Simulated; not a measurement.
**Relaxing Ge(100) slab, H on both faces (72 atoms)**

How does Ge(100) slab, H on both faces (72 atoms) relax, and what do bonds, charges and levels look like afterwards?

Main program and level: unnamed code; Kohn-Sham DFT, PBE, PAW (set soft_2), plane waves.

### Step 1. Set-up

The cell holds 72 atoms: 36 Ge and 36 H. Its edges and angles: a = 12.002 Å, b = 12.002 Å, c = 18.010 Å, α = 90.0°, β = 90.0°, γ = 90.0°. It derives from Ge (diamond-structure). Diamond-structure Ge (a = 5.658 Å), (100) slab of 4 atomic planes, 3 x 3 surface cells, H on the broken bonds of both faces, 12 Å of vacuum; displaced by a Gaussian of 0.02 Å. Regions: slab, 36 atoms (36 Ge); hydrogen, 36 atoms (36 H). Vacuum lies along c.

What the set-up can't give: The Brillouin zone is sampled at Γ only, in a cell whose shortest periodic width is 12 Å.

### Step 2. Single point at the start

A single point comes first, to see the forces before anything moves.

Input file input.yaml:

```yaml
crystal:
  lattice:
    - [12.00243, 0.0, 0.0]
    - [0.0, 12.00243, 0.0]
    - [0.0, 0.0, 18.01019]
  atoms:
    - { symbol: Ge, position: [0.16692, 0.16853, 0.38065] }
    - { symbol: Ge, position: [0.0018, 0.16986, 0.46031] }
    - { symbol: Ge, position: [0.00106, 0.33303, 0.53834] }
    - { symbol: Ge, position: [0.17074, 0.0, 0.61762] }
    - { symbol: Ge, position: [0.16501, 0.49986, 0.38202] }
    - { symbol: Ge, position: [0.00286, 0.50231, 0.46208] }
    - { symbol: Ge, position: [0.00474, 0.66627, 0.53978] }
    - { symbol: Ge, position: [0.16586, 0.33149, 0.61781] }
    - { symbol: Ge, position: [0.16799, 0.83135, 0.38165] }
    - { symbol: Ge, position: [0.99997, 0.83474, 0.4617] }
    - { symbol: Ge, position: [0.00092, 0.0008, 0.5391] }
    - { symbol: Ge, position: [0.17053, 0.66861, 0.61721] }
    - { symbol: Ge, position: [0.50186, 0.16598, 0.38126] }
    - { symbol: Ge, position: [0.33812, 0.16784, 0.46213] }
    - { symbol: Ge, position: [0.33548, 0.33325, 0.53895] }
    - { symbol: Ge, position: [0.50042, 0.00111, 0.61614] }
    - { symbol: Ge, position: [0.50287, 0.49994, 0.38141] }
    - { symbol: Ge, position: [0.33492, 0.50243, 0.46304] }
    - { symbol: Ge, position: [0.33488, 0.66848, 0.53767] }
    - { symbol: Ge, position: [0.49939, 0.33275, 0.61851] }
    - { symbol: Ge, position: [0.50085, 0.83399, 0.38213] }
    - { symbol: Ge, position: [0.33375, 0.83551, 0.46107] }
    - { symbol: Ge, position: [0.334, 0.99975, 0.53852] }
    - { symbol: Ge, position: [0.50286, 0.66472, 0.61808] }
    - { symbol: Ge, position: [0.83466, 0.16928, 0.3833] }
    - { symbol: Ge, position: [0.66976, 0.16611, 0.46086] }
    - { symbol: Ge, position: [0.67015, 0.33562, 0.53816] }
    - { symbol: Ge, position: [0.83169, 0.99971, 0.61832] }
    - { symbol: Ge, position: [0.83725, 0.49799, 0.38117] }
    - { symbol: Ge, position: [0.6675, 0.49706, 0.46095] }
    - { symbol: Ge, position: [0.66782, 0.66702, 0.53878] }
    - { symbol: Ge, position: [0.83543, 0.33274, 0.61741] }
    - { symbol: Ge, position: [0.83452, 0.83348, 0.38332] }
    - { symbol: Ge, position: [0.66953, 0.83287, 0.46036] }
    - { symbol: Ge, position: [0.6694, 0.99849, 0.53873] }
    - { symbol: Ge, position: [0.83506, 0.66925, 0.61819] }
    - { symbol: H, position: [0.1667, 0.06091, 0.33401] }
    - { symbol: H, position: [0.1698, 0.27117, 0.33402] }
    - { symbol: H, position: [0.16671, 0.8957, 0.66871] }
    - { symbol: H, position: [0.16798, 0.10311, 0.66696] }
    - { symbol: H, position: [0.1719, 0.39712, 0.33211] }
    - { symbol: H, position: [0.16713, 0.60335, 0.33278] }
    - { symbol: H, position: [0.16934, 0.43682, 0.66534] }
    - { symbol: H, position: [0.16583, 0.23291, 0.66664] }
    - { symbol: H, position: [0.1687, 0.93712, 0.33388] }
    - { symbol: H, position: [0.16976, 0.72862, 0.33421] }
    - { symbol: H, position: [0.16814, 0.7686, 0.66981] }
    - { symbol: H, position: [0.16984, 0.55995, 0.66593] }
    - { symbol: H, position: [0.50466, 0.26855, 0.33299] }
    - { symbol: H, position: [0.50295, 0.06054, 0.33179] }
    - { symbol: H, position: [0.5037, 0.10466, 0.66748] }
    - { symbol: H, position: [0.50153, 0.89896, 0.66742] }
    - { symbol: H, position: [0.50081, 0.6044, 0.33398] }
    - { symbol: H, position: [0.50438, 0.39354, 0.33395] }
    - { symbol: H, position: [0.49916, 0.23042, 0.66877] }
    - { symbol: H, position: [0.50106, 0.43772, 0.66884] }
    - { symbol: H, position: [0.50036, 0.93549, 0.33407] }
    - { symbol: H, position: [0.49972, 0.73197, 0.33277] }
    - { symbol: H, position: [0.50399, 0.56286, 0.66937] }
    - { symbol: H, position: [0.50214, 0.77024, 0.66998] }
    - { symbol: H, position: [0.83686, 0.27225, 0.33195] }
    - { symbol: H, position: [0.83382, 0.06047, 0.33355] }
    - { symbol: H, position: [0.83378, 0.89482, 0.66665] }
    - { symbol: H, position: [0.83495, 0.10154, 0.66649] }
    - { symbol: H, position: [0.83835, 0.60418, 0.33255] }
    - { symbol: H, position: [0.83372, 0.39363, 0.33218] }
    - { symbol: H, position: [0.83541, 0.4398, 0.66829] }
    - { symbol: H, position: [0.83729, 0.22638, 0.66918] }
    - { symbol: H, position: [0.83645, 0.72824, 0.33715] }
    - { symbol: H, position: [0.83402, 0.93544, 0.33185] }
    - { symbol: H, position: [0.83369, 0.56288, 0.66943] }
    - { symbol: H, position: [0.83465, 0.77053, 0.66685] }
kpoints:
  mp_grid: { grid: [1, 1, 1] }
hamiltonian:
  xc: pbe
scf:
  occupations: { method: fixed }
output:
  forces: true
  populations: true
  dos:
    method: { smearing: { sigma: 0.1 } }
    de: 0.1
    projected:
      site_lists:
        Ge: [Ge]
        H: [H]
        slab: [0, 1, 2, 3, 4, 5, 6, 7, 8, 9, 10, 11, 12, 13, 14, 15, 16, 17, 18, 19, 20, 21, 22, 23, 24, 25, 26, 27, 28, 29, 30, 31, 32, 33, 34, 35]
        hydrogen: [36, 37, 38, 39, 40, 41, 42, 43, 44, 45, 46, 47, 48, 49, 50, 51, 52, 53, 54, 55, 56, 57, 58, 59, 60, 61, 62, 63, 64, 65, 66, 67, 68, 69, 70, 71]
  eigenvalues: true
```

The run is started by

```bash
$ dft run input.yaml --threads 4 --pin off --max-ram 8192MiB --backend cpu --events-out ev --progress --plain --runs-dir out
```

Numbers of over 12 decimals in the logs are rounded to 6 here.

Log:

```text
Engine: dft, aarch64-unknown-linux-gnu
Pseudopotentials: kind: paw
Pseudopotential: Ge, paw, valence charge 14, recommended cutoff 420 eV (normal), Ge.paw
Pseudopotential: H, paw, valence charge 1, recommended cutoff 420 eV (normal), H.paw
[... 5 lines on functional and potentials left out ...]
Crystal: 72 atoms, lattice volume = 2594.518 Å³
Basis set: ecut = 420 eV, 50653 PW (Γ), exchange–correlation on 162×162×250 points (8 copies of the dense FFT grid, shifted against one another)
Bands: 342, of which v1, the nominal top of the filled ones, is band 270 counted from 1 (269 counted from 0)
Symmetry: 1 space group operations
Space group: P1 (ITA 1), of the structure as read, at distance tolerance 1.4e-4 Å
k-points: 1
[... 5 lines on functional and potentials left out ...]
Initial density: superposition of atomic densities (neutral atoms: chi_scale 0, normalization atom), corrected by the library's trained network
Initial wavefunctions: pseudopotential atomic-orbital guess
Functional: x = pbe(κ = 0.804, μ = 0.219515), c = pbe(β = 0.066725)
SCF iter   1: F=—  HF=-155174.147382 eV  |F-HF|=—  |Δ(HF+E_count)|=         —  Δρ=2.05e-3  dr2=2.35e-1  ethr=1.77e-3  ⟨swp⟩=5.0  Hψ=1069  notcnv=0  defer=66
preconditioner: auto → Resta (q_TF=auto, 2.100 Å⁻¹)  ε∞=1.6  [insulator: Δε(μ)=1.713 eV  Ē_g=21.868 eV  n_scr=380 (ndim 8)  ℏωp=16.9 eV  f_vac=0.575  ε∞_Penn≈1.6  vacuum switching on, ρ_ref=3.5e-2 e/Å³]
SCF iter   2: F=—  HF=-155174.119595 eV  |F-HF|=—  |Δ(HF+E_count)|=   2.78e-2  Δρ=1.26e-3  dr2=5.45e-2  ethr=4.35e-5  ⟨swp⟩=4.0  Hψ=720  notcnv=0  defer=70
SCF iter   3: F=—  HF=-155174.117433 eV  |F-HF|=—  |Δ(HF+E_count)|=   2.16e-3  Δρ=6.02e-4  dr2=1.16e-2  ethr=1.01e-5  ⟨swp⟩=4.0  Hψ=551  notcnv=0  defer=70
SCF iter   4: F=—  HF=-155174.118847 eV  |F-HF|=—  |Δ(HF+E_count)|=   1.41e-3  Δρ=2.35e-4  dr2=3.31e-3  ethr=2.16e-6  ⟨swp⟩=2.0  Hψ=331  notcnv=0  defer=70
SCF iter   5: F=—  HF=-155174.118841 eV  |F-HF|=—  |Δ(HF+E_count)|=   6.08e-6  Δρ=8.20e-5  dr2=1.84e-4  ethr=6.12e-7  ⟨swp⟩=2.0  Hψ=355  notcnv=0  defer=69
SCF iter   6: F=—  HF=-155174.118928 eV  |F-HF|=—  |Δ(HF+E_count)|=   8.65e-5  Δρ=2.99e-5  dr2=3.60e-5  ethr=3.40e-8  ⟨swp⟩=2.0  Hψ=485  notcnv=0  defer=65
SCF iter   7: F=—  HF=-155174.119307 eV  |F-HF|=—  |Δ(HF+E_count)|=   3.79e-4  Δρ=1.10e-5  dr2=3.78e-6  ethr=6.67e-9  ⟨swp⟩=2.0  Hψ=401  notcnv=0  defer=65
SCF iter   8: F=—  HF=-155174.119309 eV  |F-HF|=—  |Δ(HF+E_count)|=   1.57e-6  Δρ=4.98e-6  dr2=1.28e-6  ethr=6.99e-10  ⟨swp⟩=2.0  Hψ=471  notcnv=0  defer=65
SCF iter   9: F=-155174.119309 eV  HF=-155174.119309 eV  |F-HF|=3.40e-8  |Δ(HF+E_count)|=   5.64e-7  Δρ=1.41e-6  dr2=3.77e-8  ethr=1.85e-11  ⟨swp⟩=18.0  Hψ=1980  notcnv=0
SCF 1 converged in 9 iterations: F = -155174.119309 eV  dr2 = 3.77e-8
  greatest PAW one-centre occupation: 0.998 electrons in one spin orbital (limit 2), on the Ge atom at site 7 (counted from 0), in its partial waves of l = 2
SCF converged after 9 iterations
Free energy (F): -155174.119309 eV
Harris-Foulkes:  -155174.119309 eV  (|F-HF|=3.40e-8)
Internal energy: -155174.119309 eV  (E = F + TS)
E sigma→0 (E₀):  -155174.119309 eV
Fermi energy:    -0.538061 eV
--- Per-component energies (eV) ---
  E_band       = -9718.211377
  E_kinetic    = 4514.790106
  E_local      = -334899.177840  (includes V_loc(G=0)·N_el)
  E_nonlocal   = 15164.137397
  E_hartree    = 159800.928719
  E_xc         = -3038.669329
  E_vxc        = -2736.809947  (∫ρ·V_xc dr)
  E_paw        = -72774.462793  (= ΣΔE_a)
  E_vpaw       = -11362.950867  (= ΣTr[D̂ρ^β])
  E_aug_tail   = -0.033165  (compensation charges beyond the density's cutoff)
  E_ewald      = 76058.367597
  E_smearing   = -0.000000  (= −TS)
  E_closure    = -0.000000  (closes the sum)
  Σ components = -155174.119309   (vs F -155174.119309, Δ=0.00e0)
--- Forces (eV/Å), atoms counted from 1 ---
  atom   1  Ge     0.42550818    -0.69657079     0.98667884
  atom   2  Ge     0.00304426    -0.41727249    -0.17055211
  atom   3  Ge     0.04744341     0.29418899     0.31774659
  atom   4  Ge    -0.48978629    -0.29672867    -0.10600515
  atom   5  Ge     0.61127362     0.03417039     0.50090721
  atom   6  Ge    -0.29210629    -0.41494653    -0.32685736
  atom   7  Ge    -0.40216271     0.41250447     0.26695212
  atom   8  Ge     0.25736408     0.76441674    -1.01730125
  atom   9  Ge    -0.18195320     0.58350032     0.76261906
  atom  10  Ge     0.29460808    -0.17900078    -0.24553931
  atom  11  Ge     0.04621416     0.22281429     0.31777466
  atom  12  Ge     0.01356393    -0.62045266     0.16330337
  atom  13  Ge     0.25602098    -0.54040624     0.52293551
  atom  14  Ge    -0.55008606    -0.13813108    -0.66531848
[...]
atom  71  H     -0.00046419     0.68305847    -0.25154493
  atom  72  H      0.02288362     0.20455577     0.39040417
  max |Σ_I F_I| component: 4.40e-5 eV/Å
--- Band table (eV) ---
  k-point 0: bands = ["-24.5727", "-24.5515", "-24.5471", "-24.5302", [... 326 levels ...], "5.1278", "5.1381", "5.2339", "5.2449", "5.3564", "5.3886", "5.4323", "5.4515", "6.0805", "6.1021", "6.1335", "6.1401"]
--- Löwdin populations: 72 sites ---
  site symbol       q [e]
     0     Ge     13.8294
     1     Ge     13.9991
     2     Ge     13.9984
[...]
71      H      1.0380
  spilling = 0.003104 (of n_electrons = 540.000000)
```

The job ended after 34 s (4 threads of Arm Neoverse V1, shared host; peak memory 2.6 GiB).

The run gave:

```
free energy                                      : -155174.1193 eV
free energy per atom                             : -2155.1961 eV/atom
SCF cycles                                       : 9
r.m.s. force component                           : 0.3544 eV/Å
longest force                                    : 1.298 eV/Å
Fermi energy                                     : -0.5381 eV
gap (highest filled to lowest empty level) : 1.691 eV
spilling of the projection                       : 0.003104
```

The r.m.s. force component of 0.35 eV/Å sets the starting point.

Length of the force by element:

```
element  coordination  atoms  mean length of the force (eV/Å)  spread  least   most
     Ge           all     36                            0.665   0.274  0.227   1.30
      H           all     36                            0.436   0.214  0.173  0.916
```

(Continued in part 2 of 3.)

[Logs are printed without paths, hosts, clocks, repeated set-up lines and the standing remarks that a program may print on its own settings, such as how far it seeks lower states.]

[Hosts, paths, dates, database ids (printed as entryN), source tags and the programs' standing remarks are cut or masked in the printed files.]
